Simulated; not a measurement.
**The stack of 1T-ZrS2 under 1T-SnS2, shifted by a third of the diagonal between two gates**

Aim: screening and gap of the neutral stack of 1T-ZrS2 under 1T-SnS2, shifted by a third of the diagonal between oppositely charged gates.

Calculated with an electronic-structure code; plane-wave DFT, PBE-D3(BJ), built-in PAW.

## (1) The starting structure

The cell holds 6 atoms: 4 S, 1 Zr and 1 Sn. Its edges and angles: a = 3.690 Å, b = 3.690 Å, c = 25.966 Å, α = 90.0°, β = 90.0°, γ = 120.0°. Regions: layer 1: 1T-ZrS2, 3 atoms (2 S and 1 Zr); layer 2: 1T-SnS2, 3 atoms (2 S and 1 Sn). Vacuum lies along c.

## (2) Relaxing the slab

The starting cell is a guess, so the in-plane lattice and the atoms are relaxed first, with the slab cut off from its images along the normal. The program lengthens the vector along the normal by itself, so c and the volume that it reports differ from the typed ones.

input.yaml reads:

```yaml
crystal:
  lattice:
    - [3.69, 0.0, 0.0]
    - [-1.845, 3.19563374, 0.0]
    - [0.0, 0.0, 25.9659709728]
  atoms:
    - { symbol: S, position: [0.6666666667, 0.3333333333, 0.3466074891] }
    - { symbol: Zr, position: [0.0, 0.0, 0.407279284] }
    - { symbol: S, position: [0.3333333333, 0.6666666667, 0.4679510789] }
    - { symbol: S, position: [0.0, 0.0, 0.5834869085] }
    - { symbol: Sn, position: [0.3333333333, 0.6666666667, 0.6184397097] }
    - { symbol: S, position: [0.6666666667, 0.3333333333, 0.6533925109] }
  periodic: [true, true, false]
kpoints:
  mp_grid: { grid: [12, 12, 1] }
hamiltonian:
  xc: pbe
  dispersion: d3bj
scf:
  occupations: { method: fermi_dirac, width: 0.05 }
  convergence: { dr2_threshold: 1.0e-09 }
relax:
  f_tol: 0.004
  max_steps: 90
  cell: {}
output:
  write_potential: true
  write_density: true
  volumetric_format: npy
```

On the command line:

```sh
dft run input.yaml --threads 4 --pin off --max-ram 6144MiB --backend cpu --events-out ev --progress --plain --runs-dir out
```

Numbers of over 12 decimals in the logs are rounded to 6 here.

The program printed:

```text
Warning: crystal.periodic: the lattice vector that does not repeat stood 0.000° off the slab's normal, 25.966 Å along it as the deck builds it. The run solves the slab on a vector along the normal, 39.732 Å long, with every atom where it was (on the deck's vector they left 18.00 Å outside them, and the widest stretch free of ions among them is 3.00 Å). A fractional position that the run reports is one of the run's ce [...]
Warning: relax.cell: scf.convergence.dr2_threshold = 1e-9 eV is looser than the 1.8588736154e-10 eV advised for a relaxation that steers and ends on the stress (1e-10 eV for each atom of the cell: 6, times the square of relax.cell.stress_2d_tol = 0.05 N/m over 18.0 Å (the atoms' height at the walk's start and 5 Å past either face), 2.783e-2 GPa, over a crystal's default 0.05). What an SCF threshold leaves in a stress goes as its square root, and in the free energy as the threshold itself, and one threshold admits the most on a small cell: [figures from the program's tests cut] Set scf.convergence.dr2_threshold to 1.8588736154e-10 eV or tighter. [rest of the remark cut]
crystal.periodic: the lattice vector that does not repeat stood 0.000° off the slab's normal, 25.966 Å along it as the deck builds it. The run solves the slab on a vector along the normal, 39.732 Å long, with every atom where it was (on the deck's vector they left 18.00 Å outside them, and the widest stretch free of ions among them is 3.00 Å). A fractional position that the run reports is one of the run's cell, which [...]
Engine: dft, aarch64-unknown-linux-gnu
Pseudopotentials: kind: paw
Pseudopotential: S, paw, valence charge 6, recommended cutoff 420 eV (normal), S.paw
Pseudopotential: Zr, paw, valence charge 12, recommended cutoff 420 eV (normal), Zr.paw
Pseudopotential: Sn, paw, valence charge 14, recommended cutoff 420 eV (normal), Sn.paw
Functional definition: PBE
  parameter kappa = 0.804
  parameter beta = 0.066725
  exchange = pbe_x(kappa = kappa, mu = beta*pi^2/3)
  correlation = pbe_c(beta = beta)
Crystal: 6 atoms, lattice volume = 468.515 Å³
Basis set: ecut = 420 eV, 9157 PW (Γ), exchange–correlation on 50×50×540 points (8 copies of the dense FFT grid, shifted against one another)
Bands: 31, of which v1, the nominal top of the filled ones, is band 25 counted from 1 (24 counted from 0)
Symmetry: 6 space group operations
Space group: P3m1 (ITA 156), of the structure as read, at distance tolerance 7.8e-5 Å
k-points: 19 of 144 (time reversal used)
Non-local potential: S, projectors of the file, l = 0: 2, l = 1: 2, l = 2: 2
Non-local potential: Zr, projectors of the file, l = 0: 3, l = 1: 2, l = 2: 2, l = 3: 2
Non-local potential: Sn, projectors of the file, l = 0: 2, l = 1: 2, l = 2: 2, l = 3: 2
PAW form: soft (Blöchl's): semilocal exchange-correlation on the pseudo side does not see the compensation charge
PAW one-centre angular grid: S, 110 points (default); XC on 64 Gauss nodes
PAW one-centre angular grid: Zr, 590 points (default); XC on 64 Gauss nodes
PAW one-centre angular grid: Sn, 590 points (default); XC on 64 Gauss nodes
Initial density: superposition of atomic densities (neutral atoms: chi_scale 0, normalization atom), corrected by the library's trained network
Initial wavefunctions: pseudopotential atomic-orbital guess
Functional: x = pbe(κ = 0.804, μ = 0.219515), c = pbe(β = 0.066725)
SCF iter   1: F=—  HF=-13819.976773 eV  |F-HF|=—  |Δ(HF+E_count)|=         —  Δρ=1.90e-3  dr2=6.01e-2  ethr=1.77e-3  ⟨swp⟩=16.3  Hψ=4963  notcnv=0
preconditioner: auto → Resta (q_TF=auto, 1.879 Å⁻¹)  ε∞=2.3  [insulator: Δε(μ)=0.844 eV  Ē_g=8.460 eV  σ=0.050 eV  W_gap=1.00  n_scr=22 (ndim 8)  ℏωp=9.7 eV  f_vac=0.707  D(μ)=0.00/eV (n_scr^D=0)  ε∞_Penn≈2.3  vacuum switching on, ρ_ref=5.2e-3 e/Å³]
SCF iter   2: F=—  HF=-13819.961795 eV  |F-HF|=—  |Δ(HF+E_count)|=   1.50e-2  Δρ=1.00e-3  dr2=1.58e-2  ethr=1.20e-4  ⟨swp⟩=3.2  Hψ=1424  notcnv=0  defer=22
SCF iter   3: F=—  HF=-13819.960993 eV  |F-HF|=—  |Δ(HF+E_count)|=   8.02e-4  Δρ=6.31e-4  dr2=1.38e-2  ethr=3.16e-5  ⟨swp⟩=3.0  Hψ=1030  notcnv=0  defer=22
SCF iter   4: F=—  HF=-13819.959887 eV  |F-HF|=—  |Δ(HF+E_count)|=   1.11e-3  Δρ=2.74e-4  dr2=1.21e-3  ethr=2.77e-5  ⟨swp⟩=2.7  Hψ=833  notcnv=0  defer=22
SCF iter   5: F=—  HF=-13819.959971 eV  |F-HF|=—  |Δ(HF+E_count)|=   8.37e-5  Δρ=1.45e-4  dr2=1.83e-4  ethr=2.41e-6  ⟨swp⟩=2.9  Hψ=1051  notcnv=0  defer=22
SCF iter   6: F=—  HF=-13819.960029 eV  |F-HF|=—  |Δ(HF+E_count)|=   5.88e-5  Δρ=4.23e-5  dr2=1.10e-5  ethr=3.67e-7  ⟨swp⟩=3.2  Hψ=1126  notcnv=0  defer=22
SCF iter   7: F=—  HF=-13819.960048 eV  |F-HF|=—  |Δ(HF+E_count)|=   1.81e-5  Δρ=1.99e-5  dr2=6.11e-6  ethr=2.20e-8  ⟨swp⟩=3.1  Hψ=1193  notcnv=0  defer=22
SCF iter   8: F=—  HF=-13819.960048 eV  |F-HF|=—  |Δ(HF+E_count)|=   7.72e-7  Δρ=5.74e-6  dr2=3.71e-7  ethr=1.22e-8  ⟨swp⟩=2.9  Hψ=957  notcnv=0  defer=22
SCF iter   9: F=—  HF=-13819.960083 eV  |F-HF|=—  |Δ(HF+E_count)|=   3.51e-5  Δρ=2.40e-6  dr2=3.53e-8  ethr=7.41e-10  ⟨swp⟩=3.2  Hψ=1208  notcnv=0  defer=22
SCF iter  10: F=—  HF=-13819.960083 eV  |F-HF|=—  |Δ(HF+E_count)|=   1.70e-8  Δρ=6.38e-7  dr2=1.70e-9  ethr=7.06e-11  ⟨swp⟩=3.1  Hψ=1243  notcnv=0  defer=22
SCF iter  11: F=-13819.960083 eV  HF=-13819.960083 eV  |F-HF|=1.67e-10  |Δ(HF+E_count)|=   3.33e-9  Δρ=1.88e-7  dr2=1.52e-10  ethr=2.00e-12  ⟨swp⟩=12.6  Hψ=5089  notcnv=0
SCF 1 converged in 11 iterations: F = -13819.960083 eV  dr2 = 1.52e-10
  greatest PAW one-centre occupation: 0.995 electrons in one spin orbital (limit 2), on the Zr atom at site 1 (counted from 0), in its partial waves of l = 0
relax step   1: F+E_penalty+E_count = -13819.96008337 eV  Δ(F+E_penalty+E_count) = +0.000e0 eV  max|allowed force component| = 6.251e0 eV/Å  Δτ_max = 0.0000 Å  P = +21.492 N/m  Ω = 468.515 Å³  fix = [c, alpha, beta]  reactions: c +0.000 N/m  (11 SCF iters, accepted)
Crystal: 6 atoms, lattice volume = 475.865 Å³
Basis set: ecut = 420 eV, 9337 PW (Γ), exchange–correlation on 50×50×540 points (8 copies of the dense FFT grid, shifted against one another)
Initial density: handed on by an earlier stage of this run
Initial wavefunctions: those handed on with the density
iter 1 solved again at ethr=3.77e-4 eV; its pass at ethr=3.10e-3 eV (dr2=1.89e-1 eV) is discarded
SCF iter   1: F=—  HF=-13822.285547 eV  |F-HF|=—  |Δ(HF+E_count)|=         —  Δρ=4.79e-3  dr2=1.85e-1  ethr=3.77e-4  ⟨swp⟩=2.0  Hψ=4964  notcnv=0
[...]
SCF iter   8: F=—  HF=-13823.384525 eV  |F-HF|=—  |Δ(HF+E_count)|=   4.02e-6  Δρ=9.91e-6  dr2=6.76e-7  ethr=1.24e-8  ⟨swp⟩=2.7  Hψ=881  notcnv=0  defer=13
SCF iter   9: F=—  HF=-13823.384558 eV  |F-HF|=—  |Δ(HF+E_count)|=   3.26e-5  Δρ=2.72e-6  dr2=8.76e-8  ethr=1.35e-9  ⟨swp⟩=3.5  Hψ=1302  notcnv=0  defer=12
SCF iter  10: F=—  HF=-13823.384558 eV  |F-HF|=—  |Δ(HF+E_count)|=  1.80e-10  Δρ=1.14e-6  dr2=1.16e-8  ethr=1.75e-10  ⟨swp⟩=3.1  Hψ=1075  notcnv=0  defer=12
SCF iter  11: F=-13823.384558 eV  HF=-13823.384558 eV  |F-HF|=2.98e-10  |Δ(HF+E_count)|=   3.15e-9  Δρ=3.01e-7  dr2=5.67e-10  ethr=2.00e-12  ⟨swp⟩=11.4  Hψ=5681  notcnv=0
SCF 3 converged in 11 iterations: F = -13823.384558 eV  dr2 = 5.67e-10
relax step   3: F+E_penalty+E_count = -13823.38455772 eV  Δ(F+E_penalty+E_count) = -1.141e0 eV  max|allowed force component| = 1.880e0 eV/Å  Δτ_max = 0.1947 Å  P = +1.077 N/m  Ω = 473.654 Å³  energy of the carried Pulay correction = -5.238e-4 eV  fix = [c, alpha, beta]  reactions: c +0.000 N/m  (11 SCF iters, accepted)
[...]
relax step   4: F+E_penalty+E_count = -13823.73280456 eV  Δ(F+E_penalty+E_count) = -3.482e-1 eV  max|allowed force component| = 2.517e-1 eV/Å  Δτ_max = 0.1942 Å  P = -0.134 N/m  Ω = 464.571 Å³  energy of the carried Pulay correction = +4.059e-4 eV  fix = [c, alpha, beta]  reactions: c -0.000 N/m  (12 SCF iters, accepted)
[...]
relax step   5: F+E_penalty+E_count = -13823.76751364 eV  Δ(F+E_penalty+E_count) = -3.471e-2 eV  max|allowed force component| = 1.218e-1 eV/Å  Δτ_max = 0.1960 Å  P = -0.348 N/m  Ω = 463.003 Å³  energy of the carried Pulay correction = +5.682e-4 eV  fix = [c, alpha, beta]  reactions: c -0.000 N/m  (13 SCF iters, accepted)
[...]
relax step   6: F+E_penalty+E_count = -13823.77021942 eV  Δ(F+E_penalty+E_count) = -2.706e-3 eV  max|allowed force component| = 5.520e-2 eV/Å  Δτ_max = 0.0219 Å  P = -0.086 N/m  Ω = 459.392 Å³  energy of the carried Pulay correction = +9.440e-4 eV  fix = [c, alpha, beta]  reactions: c -0.000 N/m  (10 SCF iters, accepted)
[...]
relax step   7: F+E_penalty+E_count = -13823.77050558 eV  Δ(F+E_penalty+E_count) = -2.862e-4 eV  max|allowed force component| = 9.690e-3 eV/Å  Δτ_max = 0.0077 Å  P = -0.065 N/m  Ω = 459.984 Å³  energy of the carried Pulay correction = +8.822e-4 eV  fix = [c, alpha, beta]  reactions: c -0.000 N/m  (9 SCF iters, accepted)
[...]
relax step   8: F+E_penalty+E_count = -13823.77053995 eV  Δ(F+E_penalty+E_count) = -3.437e-5 eV  max|allowed force component| = 8.317e-4 eV/Å  Δτ_max = 0.0006 Å  P = -0.004 N/m  Ω = 459.786 Å³  energy of the carried Pulay correction = +9.029e-4 eV  fix = [c, alpha, beta]  reactions: c -0.000 N/m  (7 SCF iters, accepted)
Initial wavefunctions: pseudopotential atomic-orbital guess (no wavefunctions were taken with the density)
iter 1 solved again at ethr=9.81e-8 eV; its pass at ethr=3.10e-3 eV (dr2=4.91e-5 eV) is discarded
SCF iter   1: F=—  HF=-13823.770150 eV  |F-HF|=—  |Δ(HF+E_count)|=         —  Δρ=9.60e-6  dr2=5.56e-8  ethr=9.81e-8  ⟨swp⟩=6.4  Hψ=7407  notcnv=0
preconditioner: auto → Resta (q_TF=auto, 1.885 Å⁻¹)  ε∞=2.4  [insulator: Δε(μ)=1.058 eV  Ē_g=8.140 eV  σ=0.050 eV  W_gap=1.00  n_scr=22 (ndim 8)  ℏωp=9.8 eV  f_vac=0.687  D(μ)=0.00/eV (n_scr^D=0)  ε∞_Penn≈2.4  vacuum switching on, ρ_ref=4.8e-3 e/Å³]
SCF iter   2: F=—  HF=-13823.770089 eV  |F-HF|=—  |Δ(HF+E_count)|=   6.18e-5  Δρ=4.81e-6  dr2=1.86e-8  ethr=1.11e-10  ⟨swp⟩=4.8  Hψ=1913  notcnv=0
SCF iter   3: F=—  HF=-13823.770089 eV  |F-HF|=—  |Δ(HF+E_count)|=   4.84e-8  Δρ=1.52e-6  dr2=3.22e-8  ethr=3.72e-11  ⟨swp⟩=3.2  Hψ=1261  notcnv=0
SCF iter   4: F=—  HF=-13823.770089 eV  |F-HF|=—  |Δ(HF+E_count)|=   1.62e-9  Δρ=6.17e-7  dr2=1.75e-9  ethr=3.72e-11  ⟨swp⟩=2.5  Hψ=829  notcnv=0
SCF iter   5: F=-13823.770089 eV  HF=-13823.770089 eV  |F-HF|=5.82e-11  |Δ(HF+E_count)|=  5.18e-10  Δρ=2.03e-7  dr2=2.80e-10  ethr=2.00e-12  ⟨swp⟩=17.0  Hψ=5163  notcnv=0
SCF 9 converged in 5 iterations: F = -13823.770089 eV  dr2 = 2.80e-10
relax step   9: F+E_penalty+E_count = -13823.77008858 eV  Δ(F+E_penalty+E_count) = +4.514e-4 eV  max|allowed force component| = 7.519e-4 eV/Å  Δτ_max = 0.0000 Å  P = -0.038 N/m  Ω = 459.786 Å³  fix = [c, alpha, beta]  reactions: c -0.000 N/m  stress off target by 3.78e-2 N/m on what of the cell is left free  SCF on the basis re-selected at this cell (its energy is not comparable with the rows above)  (5 SCF iters)
basis re-selected at this cell: Δ(F+E_penalty+E_count) = +4.514e-4 eV, ΔP = -0.034 N/m vs the last step (what re-selecting the basis moved, of the pressure what is left beyond the Pulay correction that the steps carried, after the strain that the cell walked since its last selection, with what the two solves' SCF thresholds leave and, on support functions, any second-order correction that the steps lacked; it is no m [...]
SCF converged after 5 iterations
Free energy (F): -13823.770089 eV
Harris-Foulkes:  -13823.770089 eV  (|F-HF|=5.82e-11)
Internal energy: -13823.770087 eV  (E = F + TS)
E sigma→0 (E₀):  -13823.770088 eV
Entropy (-TS):   -0.000001 eV (-0.000 meV/atom)
Fermi energy:    -5.946089 eV
--- Per-component energies (eV) ---
  E_band       = -944.636554
  E_kinetic    = 947.242013
  E_local      = -125752.448949  (includes V_loc(G=0)·N_el)
  E_nonlocal   = 161.610680
  E_hartree    = 62399.387202
  E_xc         = -931.520059
  E_vxc        = -635.612646  (∫ρ·V_xc dr)
  E_paw        = -9497.111763  (= ΣΔE_a)
  E_vpaw       = -464.201652  (= ΣTr[D̂ρ^β])
  E_aug_tail   = 0.000030  (compensation charges beyond the density's cutoff)
  E_ewald      = 58850.781017
  E_disp       = -1.710257  (pairwise vdW)
  E_smearing   = -0.000001  (= −TS)
  E_closure    = -0.000000  (closes the sum)
  Σ components = -13823.770089   (vs F -13823.770089, Δ=0.00e0)
--- Forces (eV/Å), atoms counted from 1 ---
  atom   1  S      0.00000000    -0.00000000     0.00075222
  atom   2  Zr     0.00000000     0.00000000    -0.00007562
  atom   3  S     -0.00000000     0.00000000    -0.00039367
  atom   4  S      0.00000000     0.00000000    -0.00057538
  atom   5  Sn     0.00000000    -0.00000000    -0.00002974
  atom   6  S      0.00000000    -0.00000000     0.00032406
  max |Σ_I F_I| component: 1.87e-6 eV/Å
--- 2D stress c σ (N/m, compression-positive) ---
       -0.037818       0.000000      -0.000000
        0.000000      -0.037818       0.000000
       -0.000000       0.000000      -0.000000
  P = ½ c Tr σ = -0.0378 N/m
--- Band table (eV; the first three rows and the last of 19) ---
  k-point 0: bands = [... 21 lower, -6.8270, -6.8270, -6.4600, -6.4600, -4.7650, -4.7650, -4.2367, -3.7376, ... 2 higher]
  k-point 1: bands = [... 21 lower, -6.9305, -6.7973, -6.7734, -6.6504, -4.6972, -4.5165, -3.9868, -3.6208, ... 2 higher]
  k-point 2: bands = [... 21 lower, -7.5147, -7.0411, -6.7351, -6.6929, -4.7569, -4.0311, -3.7641, -3.4468, ... 2 higher]
  k-point 18: bands = [... 21 lower, -8.2754, -8.1287, -7.4072, -7.3042, -4.0829, -4.0198, -3.2821, -3.2375, ... 2 higher]
  the weakly bound empty levels are not read free of the cell's end (no_gap_told)
--- Relaxed structure (8 steps of the walk, 8 accepted, 1 SCFs on fresh bases) ---
  F+E_penalty+E_count = -13823.77008858 eV   max|allowed force component| = 7.519e-4 eV/Å   (the final SCF, on the basis selected at the relaxed cell)
  cell:  # Å, volume = 459.7860 Å³
    - [3.655465, -1.278047215823458e-18, 0]
    - [-1.827733, 3.165726, 0]
    - [0, 0, 39.731942]
  atoms:
    - { symbol: S, position: [0.666667, 0.333333, 0.224335] }
    - { symbol: Zr, position: [-2.0879037311495824e-18, 0, 0.260929] }
    - { symbol: S, position: [0.333333, 0.666667, 0.297487] }
    - { symbol: S, position: [-3.700129776763475e-18, 0, 0.372040] }
    - { symbol: Sn, position: [0.333333, 0.666667, 0.409410] }
    - { symbol: S, position: [0.666667, 0.333333, 0.446810] }
```

The job ended after 3.2 min (4 threads of Arm Neoverse N1, shared host; peak memory 0.86 GiB; 10 min of CPU time).

Step by step:

```
step  energy less that of the first step (eV)  largest force component (eV/Å)  volume (Å³)
   1                                   0.0000                          6.2511       468.51
   2                                  -2.2832                          3.8998       475.86
   3                                  -3.4245                          1.8804       473.65
   4                                  -3.7727                          0.2517       464.57
   5                                  -3.8074                          0.1218       463.00
   6                                  -3.8101                          0.0552       459.39
   7                                  -3.8104                          0.0097       459.98
   8                                  -3.8105                          0.0008       459.79
  9*                                  -3.8100                          0.0008       459.79
```

Relaxation steps marked * repeat the geometry before them on a plane-wave basis chosen anew for their cell, so energy and pressure can jump there.

Forces are held to the 6 operations that the run works with; a distortion that breaks them can't arise in this run.

```
cell as run  before  after  change
      a (Å)   3.690  3.655  -0.9 %
      b (Å)   3.690  3.655  -0.9 %
```

The atoms that moved most (Å, along periodic axes as changes of fractional coordinates times the final cell, across vacuum about the mean position):

| atom | dx | dy | dz | length |
| --- | --- | --- | --- | --- |
| S6 | 0.000 | 0.000 | 0.787 | 0.787 |
| S4 | 0.000 | 0.000 | -0.369 | 0.369 |
| S3 | 0.000 | 0.000 | -0.331 | 0.331 |
| Sn5 | 0.000 | 0.000 | 0.208 | 0.208 |
| Zr2 | 0.000 | 0.000 | -0.208 | 0.208 |
| S1 | 0.000 | 0.000 | -0.087 | 0.087 |

Final coordinates:

```xyz
6
Lattice="3.6555 0.0000 0.0000 -1.8277 3.1657 0.0000 0.0000 0.0000 39.7319" Properties=species:S:1:pos:R:3
S     1.8277    1.0552    8.9133
Zr    0.0000    0.0000   10.3672
S     0.0000    2.1105   11.8197
S     0.0000    0.0000   14.7819
Sn    0.0000    2.1105   16.2667
S     1.8277    1.0552   17.7526
```

The lattice constant a goes from 3.690 to 3.655 Å.

[end of part 1 of 3]

[Logs are printed without paths, hosts, clocks, repeated set-up lines and the standing remarks that a program may print on its own settings, such as how far it seeks lower states.]

[Hosts, paths, dates, database ids (printed as entryN), source tags and the programs' standing remarks are cut or masked in the printed files.]

[Maps of the electrostatic potential energy from the program leave out the sawtooth potential of an applied field or a dipole correction, so their vacuum need not be flat; planar profiles and work functions include it.]
